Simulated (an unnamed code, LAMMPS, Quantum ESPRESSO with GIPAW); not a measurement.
# 29Si and 7Li NMR of a model of thiosilicate glass

Wanted: shifts and quadrupolar couplings for each kind of site, and the spectra that follow. The system is a thiosilicate glass of 27 atoms, Si8Li2S17.

## 1. A classical quench

A glass has no crystal structure to start from, so one is made by melting and cooling. A pair potential does this.

8 SiO2 and 1 Li2O are placed at random in a cube, melted at 3500 K and cooled at 20 K/ps under a pair potential with partial charges, then annealed from 600 K and put through a short minimisation. The parameters are a working set for making starting structures, not a validated force field for this composition.

Contents of glass.data:

```
glass

27 atoms
3 atom types

0 7.2432 xlo xhi
0 7.2432 ylo yhi
0 7.2432 zlo zhi

Masses

1 28.085 # Si
2 6.940 # Li
3 15.999 # O

Atoms # charge

1 1 2.4000 2.4441 0.6669 2.8786
2 1 2.4000 4.0195 5.0603 1.3940
3 1 2.4000 4.2445 6.8123 3.9478
4 1 2.4000 6.4334 5.1695 5.9637
5 1 2.4000 3.5072 3.1240 2.1404
6 1 2.4000 1.1791 5.9280 3.2738
7 1 2.4000 1.1490 1.5706 2.0439
8 1 2.4000 4.3598 0.6133 0.8381
9 2 0.6000 2.8560 3.8678 6.7739
10 2 0.6000 3.5759 2.5531 4.1155
11 3 -1.2000 5.9452 1.4769 3.1946
12 3 -1.2000 0.8529 5.2073 5.2286
13 3 -1.2000 3.8525 5.1103 3.1356
14 3 -1.2000 1.5859 6.8653 5.7225
15 3 -1.2000 5.1493 5.6935 0.1476
16 3 -1.2000 2.3215 6.6217 0.9926
17 3 -1.2000 2.2250 1.0562 7.0794
18 3 -1.2000 7.1068 6.3457 0.1039
19 3 -1.2000 0.1741 3.2205 6.6608
20 3 -1.2000 0.9156 2.5351 3.5376
21 3 -1.2000 4.6335 0.0482 6.1297
22 3 -1.2000 5.6966 4.9080 4.2912
23 3 -1.2000 0.7327 0.6922 4.4197
24 3 -1.2000 0.7495 1.7091 5.9192
25 3 -1.2000 7.0071 3.8370 2.3343
26 3 -1.2000 4.7303 3.7022 5.1842
27 3 -1.2000 3.6752 2.3564 0.5535
```

Contents of in.glass:

```
units metal
atom_style charge
boundary p p p
read_data glass.data
pair_style hybrid/overlay coul/dsf 0.25 8.0 pedone 5.5
pair_coeff * * coul/dsf
pair_coeff 1 1 pedone 0 1 1 20 # Si-Si
pair_coeff 1 2 pedone 0 1 1 20 # Si-Li
pair_coeff 1 3 pedone 0.340554 2.0067 2.1 1 # Si-O
pair_coeff 2 2 pedone 0 1 1 20 # Li-Li
pair_coeff 2 3 pedone 0.001114 3.429506 2.68136 1 # Li-O
pair_coeff 3 3 pedone 0.042395 1.379316 3.618701 22 # O-O
neigh_modify every 1 delay 0 check yes one 4000
minimize 1e-6 1e-6 300 3000
reset_timestep 0
timestep 0.001
velocity all create 3500 6270 mom yes rot yes
thermo_style custom step temp pe press vol density
thermo 5000
fix 1 all nvt temp 3500 3500 0.1
run 20000
unfix 1
timestep 0.002
thermo 6666
dump 1 all custom 16000 quench.dump id type xs ys zs
dump_modify 1 sort id
fix 2 all nvt temp 3500 300 0.1
run 80000
unfix 2
undump 1
thermo 2500
fix 3 all npt temp 600 300 0.1 iso 1.0 1.0 1.0
run 15000
unfix 3
fix 4 all box/relax iso 0.0
minimize 1e-10 1e-8 2000 20000
write_dump all custom final.dump id type xs ys zs modify sort id
```

The run is started by

```console
lmp -in in.glass -log none -nocite
```

Numbers of over 12 decimals in the logs are rounded to 6 here.

The program printed:

```text
LAMMPS
  orthogonal box = (0 0 0) to (7.2432 7.2432 7.2432)
  27 atoms
   Step          Temp          E_pair         E_mol          TotEng         Press
         0   0             -171.99         0             -171.99         253717.89
        75   0             -433.23298      0             -433.23298     -23528.321
Minimization stats:
  Stopping criterion = linesearch alpha is zero
  Energy initial, next-to-last, final =
     -171.989998599169  -433.232982713424  -433.232982713424
   Step          Temp          PotEng         Press          Volume        Density
         0   3500          -433.23298      9534.0275      380.00686      2.2309506
      5000   3483.8153     -420.55515      8868.2589      380.00686      2.2309506
     10000   3244.8958     -423.17199     -62406.234      380.00686      2.2309506
     15000   3862.1932     -427.08713      11723.659      380.00686      2.2309506
     20000   3806.2011     -423.05975      63173.519      380.00686      2.2309506
   Step          Temp          PotEng         Press          Volume        Density
     20000   3806.2011     -423.05975      63173.519      380.00686      2.2309506
     26664   2568.5442     -423.59993      14054.026      380.00686      2.2309506
     33330   3085.6975     -429.56905     -38092.418      380.00686      2.2309506
     39996   2765.3805     -426.84054      31921.957      380.00686      2.2309506
     46662   2445.8189     -430.11849     -21027.74       380.00686      2.2309506
     53328   2127.5464     -433.42801     -10384.571      380.00686      2.2309506
     59994   1877.6606     -431.86889      30746.269      380.00686      2.2309506
     66660   1492.0254     -433.95524     -35604.674      380.00686      2.2309506
     73326   1138.4474     -435.28452      6183.4311      380.00686      2.2309506
     79992   988.92809     -435.91715      3580.8658      380.00686      2.2309506
     86658   754.99174     -436.56808      22584.896      380.00686      2.2309506
     93324   458.52747     -437.01049     -13555.334      380.00686      2.2309506
     99990   415.47972     -438.45093     -13938.677      380.00686      2.2309506
    100000   292.86374     -438.10631     -34998.333      380.00686      2.2309506
   Step          Temp          PotEng         Press          Volume        Density
    100000   292.86374     -438.10631     -34998.333      380.00686      2.2309506
    102500   574.57423     -437.5665      -15101.801      367.09788      2.3094019
    105000   428.61218     -438.02792      4291.734       384.67106      2.2039
    107500   497.83344     -438.00184      17003.537      357.26704      2.3729492
    110000   324.74205     -438.80816     -783.8197       350.90463      2.4159742
    112500   467.29999     -438.4202      -1201.8143      358.56171      2.3643811
    115000   351.45294     -439.09199      22369.115      357.23752      2.3731453
WARNING: Energy due to 1 extra global DOFs will be included in minimizer energies
   Step          Temp          PotEng         Press          Volume        Density
    115000   351.45294     -439.09199      22369.115      357.23752      2.3731453
    115013   351.45294     -439.09821      20322.455      357.66556      2.3703052
Minimization stats:
  Stopping criterion = linesearch alpha is zero
  Energy initial, next-to-last, final =
     -439.091991490319   -439.09821269816   -439.09821269816
```

After the quench: O replaced by S; the volume is scaled by 1.9.

## 2. Relaxing the model

Shieldings move by ppm for hundredths of an ångström, so the atoms must first be relaxed by DFT. Cell and atoms are free. D3 dispersion is added for the weak contacts.

This step: DFT, PBE-D3(BJ), plane waves, PAW, scalar-relativistic, relaxation; PAW set soft_1 (unnamed code).

Contents of input.yaml:

```yaml
crystal:
  lattice:
    - [8.7917819219, 0.0, 0.0]
    - [0.0, 8.7917819219, 0.0]
    - [0.0, 0.0, 8.7917819219]
  atoms:
    - { symbol: Si, position: [0.397761, 0.487484, 0.045483] }
    - { symbol: Si, position: [0.168913, 0.671426, 0.367248] }
    - { symbol: Si, position: [0.930326, 0.356851, 0.57868] }
    - { symbol: Si, position: [0.47575, 0.92119, 0.583673] }
    - { symbol: Si, position: [0.216758, 0.161205, 0.836708] }
    - { symbol: Si, position: [0.952824, 0.940304, 0.120266] }
    - { symbol: Si, position: [0.635679, 0.190451, 0.283128] }
    - { symbol: Si, position: [0.79545, 0.557934, 0.961732] }
    - { symbol: Li, position: [0.93364, 0.955591, 0.557272] }
    - { symbol: Li, position: [0.614453, 0.886771, 0.916451] }
    - { symbol: S, position: [0.058875, 0.51126, 0.475237] }
    - { symbol: S, position: [0.110828, 0.055065, 0.009951] }
    - { symbol: S, position: [0.03084, 0.852981, 0.313281] }
    - { symbol: S, position: [0.060457, 0.184505, 0.660058] }
    - { symbol: S, position: [0.750951, 0.051348, 0.160514] }
    - { symbol: S, position: [0.271101, 0.607652, 0.173732] }
    - { symbol: S, position: [0.670999, 0.860305, 0.643361] }
    - { symbol: S, position: [0.77065, 0.262572, 0.454201] }
    - { symbol: S, position: [0.483626, 0.059349, 0.410695] }
    - { symbol: S, position: [0.498733, 0.328915, 0.176016] }
    - { symbol: S, position: [0.291566, 0.365227, 0.891678] }
    - { symbol: S, position: [0.330551, 0.762567, 0.514791] }
    - { symbol: S, position: [0.568289, 0.606805, 0.970101] }
    - { symbol: S, position: [0.845627, 0.457759, 0.75685] }
    - { symbol: S, position: [0.857652, 0.418863, 0.112329] }
    - { symbol: S, position: [0.385719, 0.025191, 0.779542] }
    - { symbol: S, position: [0.89314, 0.758449, 0.993501] }
  symmetry: { detect: false }
kpoints:
  mp_grid: { grid: [2, 2, 2] }
scf:
  occupations: { method: fermi_dirac, width: 0.05 }
hamiltonian:
  xc: pbe
  dispersion: d3bj
  pseudopotentials: { kind: paw, paw: { folder: soft_1 } }
output:
  forces: true
  stress: true
relax:
  f_tol: 0.04
  max_steps: 150
  escape_saddle: false
  cell: { stress_tol: 0.4, fix: [] }
```

The run is started by

```console
dft run input.yaml --threads 4 --pin off --max-ram 16384MiB --backend cpu --events-out ev --progress --plain --runs-dir out
```

The program printed:

```text
Engine: dft, aarch64-unknown-linux-gnu
Pseudopotentials: kind: paw
Pseudopotential: Si, paw, valence charge 4, recommended cutoff 420 eV (normal), soft_1/Si.paw
Pseudopotential: Li, paw, valence charge 3, recommended cutoff 420 eV (normal), soft_1/Li.paw
Pseudopotential: S, paw, valence charge 6, recommended cutoff 420 eV (normal), soft_1/S.paw
Functional definition: PBE
  parameter kappa = 0.804
  parameter beta = 0.066725
  exchange = pbe_x(kappa = kappa, mu = beta*pi^2/3)
  correlation = pbe_c(beta = beta)
Crystal: 27 atoms, lattice volume = 679.565 Å³
Basis set: ecut = 420 eV, 13205 PW (Γ), exchange–correlation on 120×120×120 points (8 copies of the dense FFT grid, shifted against one another)
Bands: 97, of which v1, the nominal top of the filled ones, is band 70 counted from 1 (69 counted from 0)
Symmetry: 1 space group operations
k-points: 8
Non-local potential: Si, projectors of the file, l = 0: 2, l = 1: 2, l = 2: 1
Non-local potential: Li, projectors of the file, l = 0: 3, l = 1: 2, l = 2: 1
Non-local potential: S, projectors of the file, l = 0: 2, l = 1: 2, l = 2: 1
PAW form: soft (Blöchl's): semilocal exchange-correlation on the pseudo side does not see the compensation charge
PAW one-centre angular grid: Si, 110 points (default); XC on 64 Gauss nodes
PAW one-centre angular grid: Li, 110 points (default); XC on 96 Gauss nodes
PAW one-centre angular grid: S, 110 points (default); XC on 64 Gauss nodes
Initial density: superposition of atomic densities (chi_scale 0.1, normalization cell, long waves kept (reshape's long-wave potential 0.15 eV rms))
Initial wavefunctions: pseudopotential atomic-orbital guess
Functional: x = pbe(κ = 0.804, μ = 0.219515), c = pbe(β = 0.066725)
SCF iter   1: F=—  HF=-20843.101539 eV  |F-HF|=—  |Δ(HF+E_count)|=         —  Δρ=4.24e-2  dr2=1.53e1  ethr=3.10e-3  ⟨swp⟩=10.9  Hψ=5272  notcnv=0  defer=86
preconditioner: auto → Resta (q_TF=auto, 2.097 Å⁻¹)  ε∞=3.4  [insulator: Δε(μ)=1.667 eV  Ē_g=10.757 eV  σ=0.050 eV  W_gap=1.00  n_scr=92 (ndim 8)  ℏωp=16.6 eV  f_vac=0.101  D(μ)=0.00/eV (n_scr^D=0)  ε∞_Penn≈3.4]
SCF iter   2: F=—  HF=-20838.928414 eV  |F-HF|=—  |Δ(HF+E_count)|=    4.17e0  Δρ=2.03e-2  dr2=2.85e0  ethr=3.10e-3  ⟨swp⟩=3.1  Hψ=1491  notcnv=0  defer=143
SCF iter   3: F=—  HF=-20838.247195 eV  |F-HF|=—  |Δ(HF+E_count)|=   6.81e-1  Δρ=4.20e-3  dr2=1.54e-1  ethr=2.03e-3  ⟨swp⟩=3.6  Hψ=1380  notcnv=0  defer=136
SCF iter   4: F=—  HF=-20838.267045 eV  |F-HF|=—  |Δ(HF+E_count)|=   1.98e-2  Δρ=1.01e-3  dr2=1.77e-2  ethr=1.10e-4  ⟨swp⟩=4.2  Hψ=1381  notcnv=0  defer=133
SCF iter   5: F=—  HF=-20838.275995 eV  |F-HF|=—  |Δ(HF+E_count)|=   8.95e-3  Δρ=4.17e-4  dr2=2.81e-3  ethr=1.27e-5  ⟨swp⟩=2.2  Hψ=1033  notcnv=0  defer=133
SCF iter   6: F=—  HF=-20838.278143 eV  |F-HF|=—  |Δ(HF+E_count)|=   2.15e-3  Δρ=1.54e-4  dr2=4.14e-4  ethr=2.01e-6  ⟨swp⟩=2.1  Hψ=1094  notcnv=0  defer=133
SCF iter   7: F=—  HF=-20838.278257 eV  |F-HF|=—  |Δ(HF+E_count)|=   1.14e-4  Δρ=4.94e-5  dr2=3.69e-5  ethr=2.96e-7  ⟨swp⟩=2.0  Hψ=1059  notcnv=0  defer=133
SCF iter   8: F=—  HF=-20838.277713 eV  |F-HF|=—  |Δ(HF+E_count)|=   5.43e-4  Δρ=2.00e-5  dr2=5.93e-6  ethr=2.64e-8  ⟨swp⟩=2.0  Hψ=1158  notcnv=0  defer=133
SCF iter   9: F=—  HF=-20838.277715 eV  |F-HF|=—  |Δ(HF+E_count)|=   2.18e-6  Δρ=5.11e-6  dr2=3.57e-7  ethr=4.24e-9  ⟨swp⟩=2.0  Hψ=1060  notcnv=0  defer=133
SCF iter  10: F=-20838.277716 eV  HF=-20838.277716 eV  |F-HF|=1.31e-9  |Δ(HF+E_count)|=   3.02e-7  Δρ=1.80e-6  dr2=5.39e-8  ethr=7.14e-11  ⟨swp⟩=6.2  Hψ=3278  notcnv=0
SCF 1 converged in 10 iterations: F = -20838.277716 eV  dr2 = 5.39e-8
[... from here on, the SCF cycles and remarks between the steps are left out, and one step in 2 is shown ...]
[...]
SCF converged after 4 iterations
Free energy (F): -20853.876721 eV
Harris-Foulkes:  -20853.876721 eV  (|F-HF|=2.54e-9)
Internal energy: -20853.876721 eV  (E = F + TS)
E sigma→0 (E₀):  -20853.876721 eV
Fermi energy:    5.105919 eV
--- Per-component energies (eV) ---
  E_band       = -388.346671
  E_kinetic    = 2177.603947
  E_local      = -3497.920521  (includes V_loc(G=0)·N_el)
  E_nonlocal   = 720.812534
  E_hartree    = 1120.454891
  E_xc         = -1986.033310
  E_vxc        = -1817.559257  (∫ρ·V_xc dr)
  E_paw        = -14485.239536  (= ΣΔE_a)
  E_vpaw       = -212.194794  (= ΣTr[D̂ρ^β])
  E_aug_tail   = 0.000792  (compensation charges beyond the density's cutoff)
  E_ewald      = -4896.414914
  E_disp       = -7.140604  (pairwise vdW)
  E_smearing   = -0.000000  (= −TS)
  E_closure    = -0.000000  (closes the sum)
  Σ components = -20853.876721   (vs F -20853.876721, Δ=0.00e0)
--- Forces (eV/Å), atoms counted from 1 ---
  atom   1  Si    -0.00897838     0.01117986     0.00187536
  atom   2  Si     0.00160590     0.01021934     0.01096298
  atom   3  Si     0.00860277    -0.00997705    -0.01427429
  atom   4  Si     0.00790418    -0.02067828    -0.00238327
  atom   5  Si    -0.00898709     0.00238253    -0.01285761
  atom   6  Si    -0.00849506    -0.00513664     0.00152624
  atom   7  Si    -0.00928581    -0.00437936    -0.00868232
  atom   8  Si    -0.00411504    -0.00271812     0.00113130
  atom   9  Li     0.00541188    -0.00117035     0.00723448
  atom  10  Li    -0.00189254    -0.00431109    -0.00049299
  atom  11  S      0.00123164     0.00335436     0.00416634
  atom  12  S      0.00358899    -0.00083306     0.00120917
  atom  13  S      0.00511897     0.00335138     0.00428576
  atom  14  S     -0.00213119     0.00169586     0.01739301
[...]
atom  23  S      0.00080415     0.00037974    -0.00678799
  atom  24  S     -0.00844426     0.00780377    -0.00946188
  atom  25  S     -0.00494983     0.00364957    -0.00466302
  atom  26  S      0.00101686     0.00843558     0.00562533
  atom  27  S      0.00854227     0.01025332    -0.01253838
  max |Σ_I F_I| component: 1.86e-5 eV/Å
--- Stress (GPa, compression-positive) ---
       -0.012990       0.014895      -0.007934
        0.014897      -0.031471      -0.010104
       -0.007934      -0.010102      -0.010876
  P = ⅓ Tr σ = -0.0184 GPa (-0.184 kbar)
--- Relaxed structure (32 steps of the walk, 30 accepted, 1 SCFs on fresh bases) ---
  F+E_penalty+E_count = -20853.87672084 eV   max|allowed force component| = 2.855e-2 eV/Å   (the final SCF, on the basis selected at the relaxed cell)
  cell:  # Å, volume = 585.5155 Å³
    - [8.545821, -0.332927, 0.366782]
    - [-0.332927, 8.501792, 0.205095]
    - [0.366782, 0.205095, 8.092594]
  atoms:
    - { symbol: Si, position: [0.429156, 0.497195, 0.100804] }
    - { symbol: Si, position: [0.148409, 0.710781, 0.374956] }
    - { symbol: Si, position: [0.961559, 0.350413, 0.592390] }
    - { symbol: Si, position: [0.423733, 0.937462, 0.573412] }
    - { symbol: Si, position: [0.240470, 0.199237, 0.872359] }
    - { symbol: Si, position: [0.964218, 0.911368, 0.081854] }
    - { symbol: Si, position: [0.712154, 0.206178, 0.234574] }
    - { symbol: Si, position: [0.837451, 0.549223, 0.946937] }
    - { symbol: Li, position: [0.748691, 0.869291, 0.530845] }
    - { symbol: Li, position: [0.521416, 0.896854, 0.934017] }
    - { symbol: S, position: [0.172060, 0.481925, 0.490401] }
    - { symbol: S, position: [0.176417, 0.060803, 0.104891] }
    - { symbol: S, position: [-0.085060, 0.758670, 0.308420] }
    - { symbol: S, position: [0.039697, 0.162280, 0.739394] }
    - { symbol: S, position: [0.768592, 0.042586, 0.027936] }
    - { symbol: S, position: [0.321155, 0.712937, 0.170150] }
    - { symbol: S, position: [0.511644, 0.747979, 0.688867] }
    - { symbol: S, position: [0.831186, 0.174420, 0.461269] }
    - { symbol: S, position: [0.568271, -0.027720, 0.341967] }
    - { symbol: S, position: [0.471576, 0.289733, 0.242132] }
    - { symbol: S, position: [0.283403, 0.445363, 0.904436] }
    - { symbol: S, position: [0.181705, 0.914332, 0.513548] }
    - { symbol: S, position: [0.636769, 0.654083, 1.051422] }
    - { symbol: S, position: [0.775953, 0.471216, 0.709612] }
    - { symbol: S, position: [0.905290, 0.389790, 0.129495] }
    - { symbol: S, position: [0.452107, 0.138512, 0.735050] }
    - { symbol: S, position: [1.003138, 0.753109, 0.885339] }
```

Run time: 3.3 min. Hardware: 4 threads of Arm Neoverse V2, shared host; peak memory 1.7 GiB.

Step by step (22 of 33):

| step | energy less that of the first step (eV) | largest force component (eV/Å) | pressure (GPa) | volume (Å³) |
| --- | --- | --- | --- | --- |
| 1 | 0.0000 | 4.8975 | 13.33 | 679.56 |
| 3 | -10.5195 | 1.3849 | -0.02 | 731.00 |
| 4 | -11.8066 | 0.9205 | -1.43 | 720.54 |
| 6 | -13.0476 | 0.6627 | -1.39 | 686.07 |
| 7 | -13.4834 | 0.3471 | -0.82 | 667.01 |
| 9 | -14.3071 | 0.3499 | -0.06 | 623.67 |
| 10 | -14.5218 | 0.5416 | 0.04 | 614.77 |
| 12 | -14.8335 | 0.2277 | -0.18 | 606.04 |
| 13 | -14.9460 | 0.2913 | -0.30 | 600.21 |
| 15 | -15.1670 | 0.2003 | -0.15 | 593.11 |
| 16 | -15.2524 | 0.1212 | 0.00 | 590.34 |
| 18 | -15.3165 | 0.2044 | 0.13 | 584.18 |
| 19 | -15.3456 | 0.1463 | -0.03 | 581.39 |
| 21 | -15.3946 | 0.2322 | -0.21 | 577.91 |
| 22 | -15.4075 | 0.1860 | 0.09 | 578.46 |
| 24 | -15.4695 | 0.1854 | -0.10 | 577.40 |
| 25 | -15.5127 | 0.1161 | -0.03 | 579.28 |
| 27 | -15.5786 | 0.1378 | 0.05 | 583.43 |
| 28 | -15.5831 | 0.2065 | 0.10 | 585.21 |
| 30 | -15.5997 | 0.0740 | -0.02 | 585.31 |
| 31 | -15.5969 | 0.1253 | -0.11 | 586.21 |
| 33* | -15.5990 | 0.0285 | -0.02 | 585.52 |

Relaxation steps marked * repeat the geometry before them on a plane-wave basis chosen anew for their cell, so energy and pressure can jump there. Other such steps can lie between the rows shown. Relaxation steps 29, 31 were tried and not accepted.

| cell as run | before | after | change |
| --- | --- | --- | --- |
| a (Å) | 8.792 | 8.560 | -2.6 % |
| b (Å) | 8.792 | 8.511 | -3.2 % |
| c (Å) | 8.792 | 8.103 | -7.8 % |
| α (°) | 90.00 | 87.27 | -3.0 % |
| β (°) | 90.00 | 85.01 | -5.5 % |
| γ (°) | 90.00 | 94.41 | +4.9 % |
| volume (Å³/atom) | 25.17 | 21.69 | -13.8 % |

The atoms that moved most (Å, as changes of fractional coordinates times the final cell):

| atom | dx | dy | dz | length |
| --- | --- | --- | --- | --- |
| S22 | -1.323 | 1.340 | -0.034 | 1.883 |
| Li9 | -1.562 | -0.678 | -0.299 | 1.728 |
| S17 | -1.308 | -0.893 | 0.287 | 1.609 |
| S27 | 0.902 | -0.104 | -0.836 | 1.234 |
| S13 | -0.961 | -0.764 | -0.101 | 1.232 |
| S19 | 0.727 | -0.783 | -0.543 | 1.198 |
| S26 | 0.513 | 0.932 | -0.312 | 1.109 |
| S15 | 0.105 | -0.108 | -1.068 | 1.079 |

Final coordinates:

```cif
data_structure
_symmetry_space_group_name_H-M 'P 1'
_symmetry_Int_Tables_number 1
_cell_length_a 8.5602
_cell_length_b 8.5108
_cell_length_c 8.1035
_cell_angle_alpha 87.273
_cell_angle_beta 85.009
_cell_angle_gamma 94.409
_cell_volume 585.52
loop_
_atom_site_label
_atom_site_type_symbol
_atom_site_fract_x
_atom_site_fract_y
_atom_site_fract_z
_atom_site_occupancy
Si1 Si 0.42916 0.49720 0.10080 1
Si2 Si 0.14841 0.71078 0.37496 1
Si3 Si 0.96156 0.35041 0.59239 1
Si4 Si 0.42373 0.93746 0.57341 1
Si5 Si 0.24047 0.19924 0.87236 1
Si6 Si 0.96422 0.91137 0.08185 1
Si7 Si 0.71215 0.20618 0.23457 1
Si8 Si 0.83745 0.54922 0.94694 1
Li9 Li 0.74869 0.86929 0.53085 1
Li10 Li 0.52142 0.89685 0.93402 1
S11 S 0.17206 0.48193 0.49040 1
S12 S 0.17642 0.06080 0.10489 1
S13 S 0.91494 0.75867 0.30842 1
S14 S 0.03970 0.16228 0.73939 1
S15 S 0.76859 0.04259 0.02794 1
S16 S 0.32115 0.71294 0.17015 1
S17 S 0.51164 0.74798 0.68887 1
S18 S 0.83119 0.17442 0.46127 1
S19 S 0.56827 0.97228 0.34197 1
S20 S 0.47158 0.28973 0.24213 1
S21 S 0.28340 0.44536 0.90444 1
S22 S 0.18171 0.91433 0.51355 1
S23 S 0.63677 0.65408 0.05142 1
S24 S 0.77595 0.47122 0.70961 1
S25 S 0.90529 0.38979 0.12950 1
S26 S 0.45211 0.13851 0.73505 1
S27 S 0.00314 0.75311 0.88534 1
```

(Part 1 of 3 ends here.)

[Banner, clock, file and message-heading lines were taken out of the pw.x and gipaw.x logs.]

[Logs are printed without paths, hosts, clocks, repeated set-up lines and the standing remarks that a program may print on its own settings, such as how far it seeks lower states.]

[Hosts, paths, dates, database ids (printed as entryN), source tags and the programs' standing remarks are cut or masked in the printed files.]

[Where a shifted k mesh is named, it is that of the shielding runs; field gradients and relaxations by the unnamed code can have run on the unshifted mesh.]

[This study's Quantum ESPRESSO runs used a patched development version (8.0dev).]
